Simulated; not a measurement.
# How fast states decay through Ba2AgBrO2, part 3 of 3

A new crystal, Ba2AgBrO2: structure, gap and complex bands. It is built by putting Br for Cl, Ag for Cu in the Ba2CuClO2 structure of space group R-3m, with the volume rescaled by atomic radii. The parent structure comes from the Materials Project.

PBE DFT, plane waves, PAW files (the session's first sound run).

So far, gap on the k-mesh (eV): step 3 (the bulk crystal and its band edges, PBE) 2.72; step 4 (complex bands, plane (001), PBE) 2.72; step 6 (LDA) 2.54.

The structure was built from a prototype and need not be the compound's stable phase.

## 7. Complex bands at another level

This step: LDA DFT, plane waves, PAW files; complex bands by layer matching along the plane's normal.

The complex bands at that level, over its own gap, at (0, 0) and (-0.276, 0.2812).

File input.yaml:

```yaml
crystal:
  lattice:
    - [4.299453341, 0.0, 0.0]
    - [2.149726671, 3.723435816, 0.0]
    - [2.149726671, 1.241145272, 10.358179903]
  atoms:
    - { symbol: Ba, position: [0.7451419513, 0.7451419513, 0.7645741461] }
    - { symbol: Ba, position: [0.2548580487, 0.2548580487, 0.2354258539] }
    - { symbol: Ag, position: [0.5, 0.5, 0.5] }
    - { symbol: Br, position: [0.0, 0.0, 0.0] }
    - { symbol: O, position: [0.5656906659, 0.5656906659, 0.3029280023] }
    - { symbol: O, position: [0.4343093341, 0.4343093341, 0.6970719977] }
kpoints:
  mp_grid: { grid: [6, 6, 6] }
scf:
  occupations: { method: fixed }
hamiltonian:
  xc: lda
output:
  eigenvalues: true
  transmission:
    leads: [[0, 0]]
    kpoints: [[0.0, 0.0], [-0.276, 0.2812]]
    e_range: [-1.0, 3.54]
    de: 0.11
```

Command:

```console
dft run input.yaml --threads 2 --pin off --max-ram 4096MiB --backend cpu --events-out ev --progress --plain --runs-dir out
```

Numbers of over 12 decimals in the logs are rounded to 6 here.

What it wrote:

```text
[...]
Crystal: 6 atoms, lattice volume = 165.821 Å³
Basis set: ecut = 420 eV, 3215 PW (Γ)
Bands: 35, of which v1, the nominal top of the filled ones, is band 29 counted from 1 (28 counted from 0)
Symmetry: 12 space group operations
[...]
k-points: 32 of 216
[...]
SCF iter   1: F=—  HF=-22828.406418 eV  |F-HF|=—  |Δ(HF+E_count)|=         —  Δρ=1.03e-2  dr2=1.79e-1  ethr=1.77e-3  ⟨swp⟩=5.0  Hψ=4270  notcnv=0  defer=105
[...]
SCF iter   8: F=-22828.367021 eV  HF=-22828.367021 eV  |F-HF|=1.00e-9  |Δ(HF+E_count)|=   5.22e-8  Δρ=2.43e-6  dr2=1.38e-8  ethr=1.72e-10  ⟨swp⟩=12.2  Hψ=4822  notcnv=0
SCF 1 converged in 8 iterations: F = -22828.367021 eV  dr2 = 1.38e-8
[...]
transmission: 14 of 28 steps passed
transmission: 28 of 28 steps passed
SCF converged after 8 iterations
Free energy (F): -22828.367021 eV
[...]
Internal energy: -22828.367021 eV  (E = F + TS)
E sigma→0 (E₀):  -22828.367021 eV
Fermi energy:    5.374312 eV
[...]
--- Band table (eV; the first three rows and the last of 32) ---
  k-point 0: bands = [... 25 lower, 4.1553, 4.1553, 4.8141, 4.8141, 7.9180, 9.4540, 10.1631, 10.5037, ... 2 higher]
  k-point 1: bands = [... 25 lower, 4.0911, 4.0911, 4.8459, 4.8459, 8.0056, 9.4203, 9.8149, 10.6451, ... 2 higher]
  k-point 2: bands = [... 25 lower, 3.9435, 3.9435, 4.8999, 4.8999, 8.2482, 9.1725, 9.5148, 10.7407, ... 2 higher]
  k-point 31: bands = [... 25 lower, 4.2920, 4.7941, 5.3062, 5.3346, 8.8795, 8.8954, 9.9590, 10.5530, ... 2 higher]
--- Transmission ---
  basis      : 139 plane waves across, 14 finite elements along
  points     : 2, as listed
[...]
channels       : 0.000000e0 a spin
[...]
slowest decay  : 0.3326 /Å at (0.0000, 0.0000)
```

The job ended after 21 s (2 threads of Arm Neoverse V2, shared host; peak memory 0.53 GiB).

Numbers from this step:

* level to which the leads are filled: 1.272 eV from the Fermi level
* decay constant at the filling level, zone centre: 0.3326 Å⁻¹
* decay constant at the filling level, slowest listed point: 0.3326 Å⁻¹

K parallel (0, 0); values up to 1.5 1/Å, a degenerate pair printed once or twice; energies at which all values exceed this have no row. The Im kz of the slowest decaying states by energy, zero at the highest filled level on the SCF mesh:

```csv
energy (eV),decay 1 (Å⁻¹),decay 2 (Å⁻¹),decay 3 (Å⁻¹),decay 4 (Å⁻¹)
-1.00,0.152,0.320,0.695,0.974
-0.78,0.165,0.348,0.714,0.951
-0.67,0.140,0.359,0.722,0.938
-0.45,0.0241,0.374,0.735,0.914
-0.23,0.262,0.384,0.746,0.890
-0.12,0.309,0.387,0.751,0.878
-0.01,0.345,0.389,0.755,0.866
0.10,0.376,0.389,0.759,0.854
0.21,0.389,0.401,0.762,0.842
0.43,0.385,0.444,0.767,0.819
0.65,0.378,0.478,0.770,0.796
0.76,0.373,0.492,0.771,0.785
0.98,0.360,0.518,0.763,0.772
1.20,0.343,0.539,0.741,0.771
1.31,0.333,0.548,0.730,0.770
1.53,0.309,0.564,0.708,0.767
1.75,0.280,0.577,0.685,0.763
1.86,0.262,0.582,0.674,0.761
2.08,0.221,0.592,0.650,0.755
2.30,0.163,0.599,0.626,0.749
2.41,0.122,0.602,0.613,0.745
2.63,0.585,0.606,0.738,0.913
2.74,0.570,0.607,0.734,0.908
2.96,0.538,0.608,0.725,0.900
3.18,0.0313,0.502,0.606,0.716
3.29,0.041,0.481,0.605,0.712
3.51,0.432,0.599,0.702,0.889
```

K parallel (-0.276, 0.2812); values up to 1.5 1/Å, a degenerate pair printed once or twice; energies at which all values exceed this have no row. Im kz of the slowest decaying states against energy, zero at the highest filled level on the SCF mesh:

```csv
energy (eV),decay 1 (Å⁻¹),decay 2 (Å⁻¹),decay 3 (Å⁻¹),decay 4 (Å⁻¹)
-1.00,0.268,0.268,0.804,0.912
-0.78,0.201,0.276,0.277,0.769
-0.67,0.177,0.182,0.232,0.749
-0.45,0.262,0.340,0.349,0.705
-0.23,0.245,0.335,0.388,0.659
-0.12,0.179,0.246,0.369,0.638
-0.01,0.427,0.430,0.624,0.905
0.10,0.245,0.472,0.475,0.618
0.21,0.326,0.500,0.503,0.620
0.43,0.423,0.533,0.535,0.635
0.65,0.492,0.550,0.552,0.658
0.76,0.523,0.555,0.557,0.669
0.98,0.560,0.561,0.581,0.693
1.20,0.563,0.564,0.629,0.715
1.31,0.563,0.564,0.657,0.725
1.53,0.560,0.561,0.696,0.707
1.75,0.552,0.555,0.705,0.709
1.86,0.547,0.551,0.709,0.711
2.08,0.528,0.546,0.717,0.719
2.30,0.491,0.550,0.723,0.741
2.41,0.472,0.549,0.707,0.727
2.63,0.427,0.543,0.651,0.657
2.74,0.399,0.539,0.627,0.630
2.96,0.320,0.528,0.581,0.582
3.18,0.0468,0.513,0.536,0.537
3.29,0.182,0.504,0.513,0.515
3.51,0.273,0.448,0.483,0.484
```

At the listed wavevectors the last open channel is at -0.01 eV and the next at +2.63 eV on the grid. At +1.31 eV, the grid energy nearest the filling level (the middle of the gap on the SCF mesh), the slowest state at the listed wavevectors decays with κ = 0.333 Å⁻¹, its amplitude falling by e over 3.0 Å; the first such run, plane (001), gave 0.345 Å⁻¹ over as many of its listed wavevectors.

## 8. A check of the settings: basis.ecutrho_ratio = 6

This step: PBE DFT, plane waves, PAW files; complex bands by layer matching along the plane's normal; changed: basis.ecutrho_ratio = 6.

This run repeats an earlier one, its twin (the complex run, plane (001)), with one setting changed (basis.ecutrho_ratio; files written aside). It is meant to test whether the cutoff of the density is converged. Where the input is shown as a difference, that is against the step before, not the twin.

Edit input.yaml of step 7 so:

```diff
@@ -17,3 +17,3 @@
 hamiltonian:
-  xc: lda
+  xc: pbe
 output:
@@ -22,4 +22,6 @@
     leads: [[0, 0]]
-    kpoints: [[0.0, 0.0], [-0.276, 0.2812]]
-    e_range: [-1.0, 3.54]
-    de: 0.11
+    kpoints: [[0.0, 0.0], [-0.2812, 0.2812], [-0.2812, 0.4375]]
+    e_range: [-1.0, 3.71]
+    de: 0.12
+basis:
+  ecutrho_ratio: 6
```

What it wrote:

```text
[...]
Crystal: 6 atoms, lattice volume = 165.821 Å³
Basis set: ecut = 420 eV, 3215 PW (Γ)
Bands: 35, of which v1, the nominal top of the filled ones, is band 29 counted from 1 (28 counted from 0)
Symmetry: 12 space group operations
[...]
k-points: 32 of 216
[...]
SCF iter   1: F=—  HF=-23414.669125 eV  |F-HF|=—  |Δ(HF+E_count)|=         —  Δρ=1.82e-3  dr2=6.53e-3  ethr=1.77e-3  ⟨swp⟩=5.0  Hψ=4260  notcnv=0  defer=108
[...]
SCF iter   8: F=-23414.669714 eV  HF=-23414.669714 eV  |F-HF|=1.42e-8  |Δ(HF+E_count)|=   1.52e-7  Δρ=1.66e-6  dr2=5.74e-9  ethr=1.72e-10  ⟨swp⟩=11.9  Hψ=5209  notcnv=0
SCF 1 converged in 8 iterations: F = -23414.669714 eV  dr2 = 5.74e-9
[...]
transmission: 15 of 45 steps passed
transmission: 30 of 45 steps passed
transmission: 45 of 45 steps passed
SCF converged after 8 iterations
Free energy (F): -23414.669714 eV
[...]
Internal energy: -23414.669714 eV  (E = F + TS)
E sigma→0 (E₀):  -23414.669714 eV
Fermi energy:    5.758115 eV
[...]
--- Band table (eV; the first three rows and the last of 32) ---
  k-point 0: bands = [... 25 lower, 4.5156, 4.5156, 5.2081, 5.2081, 8.4732, 10.0155, 10.7570, 11.0741, ... 2 higher]
  k-point 1: bands = [... 25 lower, 4.4569, 4.4569, 5.2365, 5.2365, 8.5570, 9.9874, 10.4088, 11.1796, ... 2 higher]
  k-point 2: bands = [... 25 lower, 4.3237, 4.3237, 5.2857, 5.2857, 8.7827, 9.7879, 10.0726, 11.2565, ... 2 higher]
  k-point 31: bands = [... 25 lower, 4.7068, 5.2212, 5.6977, 5.7249, 9.3720, 9.3849, 10.5036, 11.0714, ... 2 higher]
--- Transmission ---
  basis      : 139 plane waves across, 15 finite elements along
  points     : 3, as listed
[...]
channels       : 0.000000e0 a spin
[...]
slowest decay  : 0.3450 /Å at (0.0000, 0.0000)
```

Run time: 28 s. Hardware: 2 threads; peak memory 0.54 GiB.

This step gave:

| Quantity | Value |
| --- | --- |
| free energy | -23414.6697 eV |
| Fermi energy | 5.758 eV |
| gap on the k-mesh | 2.715 eV |
| level to which the leads are filled | 1.358 eV from the Fermi level |
| decay constant at the filling level, zone centre | 0.345 Å⁻¹ |
| decay constant at the filling level, slowest listed point | 0.345 Å⁻¹ |

K parallel (0, 0); values up to 1.5 1/Å, a degenerate pair printed once or twice; energies at which all values exceed this have no row. Table of Im kz of the slowest decaying states by energy, zero at the highest filled level on the SCF mesh:

```
energy (eV)  decay 1 (Å⁻¹)  decay 2 (Å⁻¹)  decay 3 (Å⁻¹)  decay 4 (Å⁻¹)
      -1.00          0.165          0.321          0.703          0.993
      -0.76          0.174          0.354          0.726          0.966
      -0.52          0.376          0.744          0.939           1.05
      -0.28          0.242          0.390          0.758          0.912
      -0.04          0.343          0.397          0.770          0.885
       0.20          0.400          0.406          0.779          0.859
       0.44          0.397          0.452          0.785          0.833
       0.68          0.391          0.489          0.790          0.808
       0.92          0.380          0.518          0.784          0.792
       1.16          0.365          0.542          0.760          0.792
       1.40          0.345          0.561          0.736          0.790
       1.52          0.333          0.570          0.724          0.789
       1.76          0.306          0.584          0.700          0.784
       2.00          0.271          0.596          0.676          0.779
       2.24          0.226          0.605          0.650          0.772
       2.48          0.163          0.611          0.623          0.765
       2.72          0.594          0.615          0.757          0.924
       2.96          0.562          0.617          0.747          0.915
       3.20          0.525          0.616          0.738          0.909
       3.44         0.0606          0.482          0.612          0.728
       3.68         0.0429          0.429          0.604          0.718
```

K parallel (-0.2812, 0.2812); values up to 1.5 1/Å, a degenerate pair printed once or twice; energies at which all values exceed this have no row. Im kz of the slowest decaying states against energy, zero at the highest filled level on the SCF mesh:

```csv
energy (eV),decay 1 (Å⁻¹),decay 2 (Å⁻¹),decay 3 (Å⁻¹),decay 4 (Å⁻¹)
-1.00,0.266,0.824,0.925,1.34
-0.64,0.237,0.244,0.765,0.928
-0.28,0.263,0.357,0.378,0.693
-0.04,0.0264,0.402,0.648,0.916
0.32,0.385,0.527,0.637,0.891
0.68,0.506,0.564,0.669,0.851
1.04,0.575,0.597,0.707,0.794
1.40,0.577,0.702,0.742,1.12
1.64,0.572,0.707,0.764,1.08
2.00,0.557,0.717,0.826,1.00
2.36,0.532,0.733,0.817,0.952
2.72,0.455,0.530,0.657,0.825
2.96,0.382,0.523,0.607,0.869
3.32,0.501,0.538,0.895,0.951
3.68,0.284,0.421,0.485,0.867
```

K parallel (-0.2812, 0.4375); values up to 1.5 1/Å, a degenerate pair printed once or twice; energies at which all values exceed this have no row. Im kz of the slowest decaying states against energy, zero at the highest filled level on the SCF mesh:

| energy (eV) | decay 1 (Å⁻¹) | decay 2 (Å⁻¹) | decay 3 (Å⁻¹) | decay 4 (Å⁻¹) |
| --- | --- | --- | --- | --- |
| -1.00 | 0.266 | 0.266 | 0.824 | 0.925 |
| -0.76 | 0.211 | 0.291 | 0.291 | 0.786 |
| -0.64 | 0.237 | 0.238 | 0.244 | 0.765 |
| -0.40 | 0.271 | 0.347 | 0.352 | 0.718 |
| -0.28 | 0.264 | 0.357 | 0.377 | 0.693 |
| -0.04 | 0.0264 | 0.402 | 0.402 | 0.648 |
| 0.08 | 0.226 | 0.467 | 0.467 | 0.636 |
| 0.32 | 0.385 | 0.527 | 0.527 | 0.637 |
| 0.44 | 0.432 | 0.544 | 0.544 | 0.646 |
| 0.68 | 0.506 | 0.564 | 0.564 | 0.669 |
| 0.92 | 0.569 | 0.573 | 0.573 | 0.695 |
| 1.04 | 0.575 | 0.575 | 0.597 | 0.707 |
| 1.28 | 0.578 | 0.656 | 0.731 | 0.744 |
| 1.40 | 0.577 | 0.577 | 0.702 | 0.703 |
| 1.64 | 0.572 | 0.572 | 0.707 | 0.707 |
| 1.76 | 0.569 | 0.569 | 0.710 | 0.710 |
| 2.00 | 0.558 | 0.558 | 0.717 | 0.717 |
| 2.24 | 0.542 | 0.542 | 0.728 | 0.728 |
| 2.36 | 0.532 | 0.532 | 0.733 | 0.733 |
| 2.60 | 0.487 | 0.528 | 0.685 | 0.685 |
| 2.72 | 0.456 | 0.530 | 0.657 | 0.657 |
| 2.96 | 0.382 | 0.523 | 0.607 | 0.607 |
| 3.08 | 0.330 | 0.517 | 0.584 | 0.885 |
| 3.32 | 0.501 | 0.538 | 0.538 | 0.895 |
| 3.44 | 0.224 | 0.488 | 0.516 | 0.516 |
| 3.68 | 0.284 | 0.421 | 0.485 | 0.485 |

The least decay constant is 0.345 Å⁻¹ against 0.345 Å⁻¹ in the twin: no change within 1 %.

## 9. Results

- band gap: 2.71 eV
- least decay constant at mid-gap, normal to (001): 0.345 Å⁻¹
- least decay constant on a mesh, normal to (001): 0.349 Å⁻¹
- least decay constant, LDA: 0.333 Å⁻¹

What this shows: With PBE, the slowest decay at the wavevectors tried is κ = 0.345 Å⁻¹, normal to (001). Through such a film the transmission near mid-gap falls as exp(−2κd), a factor of ten every 3.3 Å. A free electron under a barrier of half the gap would need a mass of 0.33 mₑ to decay at this rate. With LDA the gap goes from 2.71 to 2.54 eV and the decay constant, over the first 2 listed wavevectors (which shift with the band edges), from 0.345 to 0.333 Å⁻¹. The compound is made up by substitution; its stability against other phases and against distortions of the cell's symmetry was not tested. A semilocal functional narrows gaps, so real decay constants are likely larger.

[Logs are printed without paths, hosts, clocks, repeated set-up lines and the standing remarks that a program may print on its own settings, such as how far it seeks lower states.]

[Hosts, paths, dates, database ids (printed as entryN), source tags and the programs' standing remarks are cut or masked in the printed files.]

[New means built here by substitution; the compound itself may be known and measured.]
